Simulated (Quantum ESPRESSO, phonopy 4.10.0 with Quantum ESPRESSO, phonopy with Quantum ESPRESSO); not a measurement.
# WS2, 1 layer: phonons by finite displacements

How does WS2, 1 layer vibrate?

Main program and level: Quantum ESPRESSO 7.5; DFT PBEsol+D3(BJ), plane waves, GBRV ultrasoft pseudopotentials (first level).

This is a report of a sequence of runs, with most program output left out.

**1. The structure**

The cell holds 3 atoms: 1 W and 2 S. Cell: a = 3.155 Å, b = 3.155 Å, c = 18.140 Å, α = 90.0°, β = 90.0°, γ = 120.0°. Vacuum lies along c.

**2. The level's own cell, Quantum ESPRESSO PBEsol+D3(BJ)**

A level has its own equilibrium cell, which is sought here; levels that aren't relaxed below take the first one's cell. Plane waves with GBRV ultrasoft potentials: the basis doesn't move with the atoms and converges with the cutoff.

Contents of relax.py:

```python
import os
import numpy as np
from ase.io import read, write
from ase.calculators.espresso import Espresso, EspressoProfile
from ase.constraints import FixSymmetry
from ase.optimize import BFGS
from ase.filters import FrechetCellFilter

def calculator(label):
    return Espresso(profile=EspressoProfile(command='mpirun -n 8 pw.x -nk 8', pseudo_dir=os.path.abspath('pseudo')), directory=label,
                    pseudopotentials={'W': 'W.upf', 'S': 'S.upf'}, kpts=(9, 9, 1),
                    input_data=dict(ecutwfc=54.0, ecutrho=324.0, occupations='smearing', smearing='gaussian', degauss=0.002, conv_thr=1e-10,
                                    mixing_beta=0.7, electron_maxstep=200, tprnfor=True, tstress=True, vdw_corr='dft-d3', dftd3_version=4))

atoms = read('POSCAR')
atoms.set_constraint(FixSymmetry(atoms, symprec=1e-3))
atoms.calc = calculator('relax')
opt = BFGS(FrechetCellFilter(atoms, mask=[1, 1, 0, 0, 0, 1]), trajectory='relax.traj')
if not opt.run(fmax=0.002, steps=80):
    raise RuntimeError('relaxation not converged')
print('cell', atoms.cell.cellpar().round(4), 'volume per atom', round(atoms.get_volume() / len(atoms), 4))
```

Contents of POSCAR:

```
W  S 
 1.0000000000000000
     1.5774999999999999   -2.7323101489399035    0.0000000000000000
     1.5774999999999999    2.7323101489399035    0.0000000000000000
     0.0000000000000000    0.0000000000000000   18.1400000000000006
 W   S  
   1   2
Direct
  0.3333333333333333  0.6666666666666666  0.5000000000000000
  0.6666666666666666  0.3333333333333334  0.5865490628445424
  0.6666666666666666  0.3333333333333334  0.4134509371554576
```

Run with:

```
$ python relax.py
```

Run time: 97 s. Hardware: 8 MPI ranks of Arm Neoverse V1, shared host; 13 min of CPU time.

The steps of the relaxation:

| step | energy less that of the first step (eV) | largest force (eV/Å) | volume (Å³) |
| --- | --- | --- | --- |
| 1 | 0.0000 | 0.1591 | 156.37 |
| 2 | -0.0040 | 0.0714 | 155.82 |
| 3 | -0.0085 | 0.1250 | 154.30 |
| 4 | -0.0090 | 0.1118 | 154.09 |
| 5 | -0.0100 | 0.0081 | 153.40 |
| 6 | -0.0100 | 0.0007 | 153.42 |

| cell as run | before | after | change |
| --- | --- | --- | --- |
| a (Å) | 3.155 | 3.125 | -0.9 % |
| b (Å) | 3.155 | 3.125 | -0.9 % |

The relaxed structure:

```xyz
3
Lattice="1.5625 -2.7064 0.0000 1.5625 2.7064 0.0000 0.0000 0.0000 18.1400" Properties=species:S:1:pos:R:3
W     1.5625    0.9021    9.0700
S     1.5625   -0.9021   10.6432
S     1.5625   -0.9021    7.4968
```

Worked out from the results:

- area per atom: 2.819 Å²

The cutoff is raised for this step, since the stress converges more slowly than the forces and a low one would shrink the cell.

**3. Displaced cells, Quantum ESPRESSO PBEsol+D3(BJ) (own cell)**

Moving one atom of a 3×3×1 supercell by 0.02 Å and reading all forces gives a row of force constants; symmetry keeps the number of cells small.

Contents of forces.py:

```python
import os
import numpy as np
from ase.io import read, write
from ase.calculators.espresso import Espresso, EspressoProfile
from glob import glob

def calculator(label):
    return Espresso(profile=EspressoProfile(command='mpirun -n 8 pw.x', pseudo_dir=os.path.abspath('pseudo')), directory=label,
                    pseudopotentials={'W': 'W.upf', 'S': 'S.upf'}, kpts=(3, 3, 1),
                    input_data=dict(ecutwfc=40.0, ecutrho=240.0, occupations='smearing', smearing='gaussian', degauss=0.002, conv_thr=1e-10,
                                    mixing_beta=0.7, electron_maxstep=200, tprnfor=True, tstress=False, vdw_corr='dft-d3', dftd3_version=4))

forces = []
for name in sorted(glob('POSCAR-*')):
    atoms = read(name, format='vasp')
    atoms.calc = calculator(name.replace('POSCAR', 'disp'))
    forces.append(atoms.get_forces())
    print(name, 'energy', round(atoms.get_potential_energy(), 6), 'eV  largest force', round(float(abs(forces[-1]).max()), 5), 'eV/A', flush=True)
np.save('forces.npy', np.array(forces))
```

Contents of POSCAR:

```
W  S 
 1.0000000000000000
     1.5625394991821051   -2.7063978014166343    0.0000000000000000
     1.5625394991821056    2.7063978014166348    0.0000000000000000
     0.0000000000000000    0.0000000000000000   18.1400000000000006
 W   S  
   1   2
Direct
  0.3333333333333333  0.6666666666666666  0.5000000000000000
  0.6666666666666666  0.3333333333333333  0.5867238000000000
  0.6666666666666666  0.3333333333333333  0.4132762000000000
```

Contents of displace.py:

```python
import phonopy
from phonopy.interface.calculator import read_crystal_structure, write_supercells_with_displacements

cell, info = read_crystal_structure('POSCAR', interface_mode='vasp')
ph = phonopy.Phonopy(cell, supercell_matrix=[3, 3, 1], primitive_matrix='P')
ph.generate_displacements(distance=0.02, is_diagonal=False)
write_supercells_with_displacements('vasp', ph.supercell, ph.supercells_with_displacements)
ph.save('phonopy_disp.yaml')
print(len(ph.supercells_with_displacements), 'displaced supercells of', len(ph.supercell), 'atoms')
```

Run with:

```
$ python displace.py
$ python forces.py
```

Elapsed: 24 min, on 8 MPI ranks.

The largest force components lie between 0.22 and 0.62 eV/Å. The forces are taken at 40 Ry, well under the cutoff of the relaxation, so they carry a larger basis error.

**4. Force constants by phonopy, Quantum ESPRESSO PBEsol+D3(BJ) (own cell)**

Forces over shifts give the constants, symmetry fills in the rest, and the drift of the forces is removed so that the acoustic modes vanish at Γ. Only wavevectors that fit the supercell are exact.

Contents of phonons.py:

```python
import numpy as np
import phonopy

ph = phonopy.load('phonopy_disp.yaml', produce_fc=False, is_nac=False)
f = np.load('forces.npy')
ph.forces = f - f.mean(axis=1, keepdims=True)
ph.produce_force_constants()
ph.symmetrize_force_constants()
ph.run_mesh([3, 3, 1], is_gamma_center=True)
for q, w, x in zip(ph.mesh.qpoints, ph.mesh.weights, ph.mesh.frequencies):
    print('q', np.round(q, 4), 'weight', w, 'THz', np.round(x, 3))
ph.run_mesh([15, 15, 1], is_gamma_center=True)
ph.run_thermal_properties(temperatures=[100, 300], cutoff_frequency=0.05)
for t, F, S, C in zip(*ph.thermal_properties.thermal_properties):
    print(f'T {t:.0f} K  F {F:.3f} kJ/mol  S {S:.3f} J/K/mol  Cv {C:.3f} J/K/mol')
```

Run with:

```
$ python phonons.py
```

Worked out from the results:

| Item | Value |
| --- | --- |
| share of modes beyond 3i cm⁻¹ on the dense interpolated mesh | 0 |
| mean frequency | 284.8 cm⁻¹ |
| lowest frequency on the path | 0 cm⁻¹ |
| highest optical zone-centre mode (no LO-TO term) | 442.9 cm⁻¹ |
| lowest optical zone-centre mode | 298.2 cm⁻¹ |
| lowest mode on the q mesh (acoustic ones at the zone centre apart) | 110.4 cm⁻¹ |
| zero-point energy per atom | 52.94 meV |
| heat capacity at 300 K | 21.02 J/(mol atoms K) |
| vibrational entropy at 300 K | 22.65 J/(mol atoms K) |

No LO-TO term; unit eigenvectors of the mass-weighted matrix. The modes at Γ (shares of kinetic energy by element, %):

| mode | frequency (cm⁻¹) | W % | S % |
| --- | --- | --- | --- |
| 1 | 0.0 | 74 | 26 |
| 2 | 0.0 | 74 | 26 |
| 3 | 0.0 | 74 | 26 |
| 4 | 298.2 | 0 | 100 |
| 5 | 298.2 | 0 | 100 |
| 6 | 359.4 | 26 | 74 |
| 7 | 359.4 | 26 | 74 |
| 8 | 419.1 | 0 | 100 |
| 9 | 442.9 | 26 | 74 |

Displacements in mode 5 (298.2 cm⁻¹), the largest set to 1:
```
W1   0.00  0.00  0.00
S2   1.00  0.50  0.00
S3  -1.00 -0.50  0.00
```

Displacements in mode 9 (442.9 cm⁻¹), the largest set to 1:
```
W1   0.00  0.00 -0.35
S2   0.00  0.00  1.00
S3   0.00  0.00  1.00
```

Frequencies (cm⁻¹) at each irreducible wavevector; negative means imaginary. Frequencies by wavevector:

| q (fractions) | star | mode 1 | mode 2 | mode 3 | mode 4 | mode 5 | mode 6 | mode 7 | mode 8 | mode 9 |
| --- | --- | --- | --- | --- | --- | --- | --- | --- | --- | --- |
| 0 0 0 | 1 | 0 | 0 | 0 | 298.2 | 298.2 | 359.4 | 359.4 | 419.1 | 442.9 |
| 0.3333 0 0 | 6 | 110.4 | 118.4 | 168.1 | 319.4 | 350.1 | 352.9 | 363.5 | 381.8 | 411.6 |
| 0.3333 0.3333 0 | 2 | 145.8 | 149.1 | 186.4 | 342.6 | 354.2 | 357.1 | 363.6 | 367.9 | 396.1 |

Phonopy, no LO-TO term. Phonon branches along the path, in cm⁻¹:

| point | branch 1 | branch 2 | branch 3 | branch 4 | branch 5 | branch 6 | branch 7 | branch 8 | branch 9 |
| --- | --- | --- | --- | --- | --- | --- | --- | --- | --- |
| Γ | 0 | 0 | 0 | 298 | 298 | 359 | 359 | 419 | 443 |
| halfway | 79 | 97 | 145 | 312 | 338 | 354 | 359 | 402 | 416 |
| M | 136 | 143 | 181 | 327 | 346 | 350 | 372 | 375 | 406 |
| halfway | 145 | 145 | 180 | 339 | 347 | 351 | 370 | 372 | 401 |
| K | 146 | 149 | 186 | 343 | 354 | 357 | 364 | 368 | 396 |
| halfway | 93 | 113 | 154 | 319 | 344 | 355 | 358 | 392 | 413 |
| Γ | 0 | 0 | 0 | 298 | 298 | 359 | 359 | 419 | 443 |

The phonon density of states has structure finer than the step of the table below, so its rows give means over 20 cm⁻¹, whole bins alone (the curve runs from -10 to 466 cm⁻¹). Peaks (cm⁻¹: height): S 352.4: 0.137, 406.3: 0.0475; W 142.7: 0.0517, 178.7: 0.0351, 355.4: 0.0190.

Phonopy on the run's constants, 21x21x1 mesh, Gaussian sigma 3.4 cm-1. The phonon density of states by wavenumber; means over each step; values in 1/cm⁻¹/cell:

| wavenumber (cm⁻¹) | S | W |
| --- | --- | --- |
| 0 | 1.7e-4 | 5.0e-4 |
| 20 | 8.0e-4 | 0.00221 |
| 40 | 0.00145 | 0.00392 |
| 60 | 0.00208 | 0.00570 |
| 80 | 0.00266 | 0.00747 |
| 100 | 0.00349 | 0.0104 |
| 120 | 0.00526 | 0.0174 |
| 140 | 0.00896 | 0.0380 |
| 160 | 0.00208 | 0.0118 |
| 180 | 0.00394 | 0.0214 |
| 200 | 5.0e-5 | 2.2e-4 |
| 220 | 0 | 0 |
| 240 | 0 | 0 |
| 260 | 0 | 0 |
| 280 | 2.1e-5 | 0 |
| 300 | 0.0116 | 3.5e-5 |
| 320 | 0.0287 | 3.0e-4 |
| 340 | 0.0480 | 0.00395 |
| 360 | 0.0959 | 0.0131 |
| 380 | 0.0270 | 0.00547 |
| 400 | 0.0301 | 0.00448 |
| 420 | 0.0254 | 0.00288 |
| 440 | 0.00239 | 8.1e-4 |

Harmonic thermodynamic functions per atom, summed by phonopy over a mesh off the zone centre; melting is ignored. Thermodynamic functions:

| T (K) | F_vib (meV/atom) | S (J/mol-atom/K) | C_V (J/mol-atom/K) |
| --- | --- | --- | --- |
| 0 | 52.94 | 0 | 0 |
| 50 | 52.63 | 1.761 | 3.298 |
| 100 | 50.74 | 5.697 | 8.792 |
| 200 | 40.1 | 14.8 | 17.41 |
| 300 | 20.55 | 22.65 | 21.02 |
| 400 | -6.3 | 28.94 | 22.6 |
| 500 | -39.03 | 34.08 | 23.4 |
| 600 | -76.64 | 38.38 | 23.85 |
| 700 | -118.4 | 42.09 | 24.14 |
| 800 | -163.7 | 45.32 | 24.32 |
| 900 | -212.2 | 48.19 | 24.45 |
| 1000 | -263.5 | 50.77 | 24.54 |

The lowest mode on the 3×3×1 mesh, acoustic ones at Γ apart, lies at 110 cm⁻¹.

**5. The level's own cell, Quantum ESPRESSO PBEsol+D2**

The potential files stay those of the level before.

This step: DFT PBEsol+D2, plane waves, GBRV ultrasoft pseudopotentials (Quantum ESPRESSO 7.5).

relax.py: that of step 2 with these lines changed.

```diff
@@ -12,3 +12,3 @@
                     input_data=dict(ecutwfc=54.0, ecutrho=324.0, occupations='smearing', smearing='gaussian', degauss=0.002, conv_thr=1e-10,
-                                    mixing_beta=0.7, electron_maxstep=200, tprnfor=True, tstress=True, vdw_corr='dft-d3', dftd3_version=4))
+                                    mixing_beta=0.7, electron_maxstep=200, tprnfor=True, tstress=True, vdw_corr='grimme-d2'))
```

POSCAR is that of step 3.

Run with:

```
$ python relax.py
```

Elapsed: 1.7 min, on 8 MPI ranks; 13 min of CPU time.

Relaxation path:

| step | energy less that of the first step (eV) | largest force (eV/Å) | volume (Å³) |
| --- | --- | --- | --- |
| 1 | 0.0000 | 0.0246 | 153.42 |
| 2 | -0.0006 | 0.0337 | 153.63 |
| 3 | -0.0024 | 0.0614 | 154.89 |
| 4 | -0.0025 | 0.0448 | 154.99 |
| 5 | -0.0026 | 0.0029 | 155.07 |
| 6 | -0.0026 | 0.0001 | 155.05 |

| cell as run | before | after | change |
| --- | --- | --- | --- |
| a (Å) | 3.125 | 3.142 | +0.5 % |
| b (Å) | 3.125 | 3.142 | +0.5 % |

Final coordinates:

```
W S
1.0
     1.57081   -2.72073    0.00000
     1.57081    2.72073    0.00000
     0.00000    0.00000   18.14000
W S
1 2
Direct
  0.33333 0.66667 0.50000
  0.66667 0.33333 0.58632
  0.66667 0.33333 0.41368
```

Numbers from this step:

```yaml
area_per_atom: 2.849 Å²
```

The cutoff is raised for this step, since the stress converges more slowly than the forces and a low one would shrink the cell.

**6. Forces on displaced supercells, Quantum ESPRESSO PBEsol+D2 (own cell)**

forces.py: that of step 3 with these lines changed.

```diff
@@ -10,3 +10,3 @@
                     input_data=dict(ecutwfc=40.0, ecutrho=240.0, occupations='smearing', smearing='gaussian', degauss=0.002, conv_thr=1e-10,
-                                    mixing_beta=0.7, electron_maxstep=200, tprnfor=True, tstress=False, vdw_corr='dft-d3', dftd3_version=4))
+                                    mixing_beta=0.7, electron_maxstep=200, tprnfor=True, tstress=False, vdw_corr='grimme-d2'))
```

Contents of POSCAR:

```
W  S 
 1.0000000000000000
     1.5708147087537665   -2.7207308848380323    0.0000000000000000
     1.5708147087537663    2.7207308848380323    0.0000000000000000
     0.0000000000000000    0.0000000000000000   18.1400000000000006
 W   S  
   1   2
Direct
  0.3333333333333333  0.6666666666666666  0.5000000000000000
  0.6666666666666667  0.3333333333333333  0.5863233000000000
  0.6666666666666667  0.3333333333333333  0.4136767000000000
```

displace.py is that of step 3.

Run with:

```
$ python displace.py
$ python forces.py
```

Elapsed: 25 min, on 8 MPI ranks; 3.3 h of CPU time.

The largest force components lie between 0.22 and 0.61 eV/Å. The forces are taken at 40 Ry, well under the cutoff of the relaxation, so they carry a larger basis error.

**7. From forces to phonons, Quantum ESPRESSO PBEsol+D2 (own cell)**

phonons.py is that of step 4.

Run with:

```
$ python phonons.py
```

Worked out from the results:

```
mean frequency                                                     : 279.1 cm⁻¹
highest optical zone-centre mode (no LO-TO term)                   : 441.1 cm⁻¹
lowest optical zone-centre mode                                    : 295.9 cm⁻¹
lowest mode on the q mesh (acoustic ones at the zone centre apart) : 106.5 cm⁻¹
zero-point energy per atom                                         : 51.9 meV
heat capacity at 300 K                                             : 21.12 J/(mol atoms K)
vibrational entropy at 300 K                                       : 23.34 J/(mol atoms K)
```

No LO-TO term; unit eigenvectors of the mass-weighted matrix. Modes at Γ, with each element's share of the kinetic energy:

| mode | frequency (cm⁻¹) | W % | S % |
| --- | --- | --- | --- |
| 1 | 0.0 | 74 | 26 |
| 2 | 0.0 | 74 | 26 |
| 3 | 0.0 | 74 | 26 |
| 4 | 295.9 | 0 | 100 |
| 5 | 295.9 | 0 | 100 |
| 6 | 357.1 | 26 | 74 |
| 7 | 357.1 | 26 | 74 |
| 8 | 417.5 | 0 | 100 |
| 9 | 441.1 | 26 | 74 |

Frequencies (cm⁻¹) at each irreducible wavevector; negative means imaginary. Frequencies by wavevector:

| q (fractions) | star | mode 1 | mode 2 | mode 3 | mode 4 | mode 5 | mode 6 | mode 7 | mode 8 | mode 9 |
| --- | --- | --- | --- | --- | --- | --- | --- | --- | --- | --- |
| 0 0 0 | 1 | 0 | 0 | 0 | 295.9 | 295.9 | 357.1 | 357.1 | 417.5 | 441.1 |
| 0.3333 0 0 | 6 | 106.5 | 109.6 | 154.4 | 315.4 | 345.7 | 347.7 | 358.7 | 378.4 | 408.7 |
| 0.3333 0.3333 0 | 2 | 130.4 | 143.6 | 173.7 | 338.4 | 348.9 | 351.6 | 358.1 | 361.3 | 393.5 |

Phonopy, no LO-TO term. The phonon branches at the labelled points (cm⁻¹):

| point | branch 1 | branch 2 | branch 3 | branch 4 | branch 5 | branch 6 | branch 7 | branch 8 | branch 9 |
| --- | --- | --- | --- | --- | --- | --- | --- | --- | --- |
| Γ | 0 | 0 | 0 | 296 | 296 | 357 | 357 | 418 | 441 |
| halfway | 76 | 89 | 134 | 308 | 333 | 350 | 355 | 400 | 413 |
| M | 127 | 138 | 165 | 323 | 341 | 345 | 366 | 370 | 403 |
| halfway | 133 | 140 | 166 | 334 | 343 | 345 | 364 | 366 | 398 |
| K | 130 | 144 | 174 | 338 | 349 | 352 | 358 | 361 | 394 |
| halfway | 89 | 104 | 142 | 315 | 339 | 351 | 354 | 389 | 410 |
| Γ | 0 | 0 | 0 | 296 | 296 | 357 | 357 | 418 | 441 |

[end of part 1 of 2]

[Host names and launcher messages were left out of these logs when they were recorded.]

[Logs are printed without paths, hosts, clocks, repeated set-up lines and the standing remarks that a program may print on its own settings, such as how far it seeks lower states.]

[Hosts, paths, dates, database ids (printed as entryN), source tags and the programs' standing remarks are cut or masked in the printed files.]
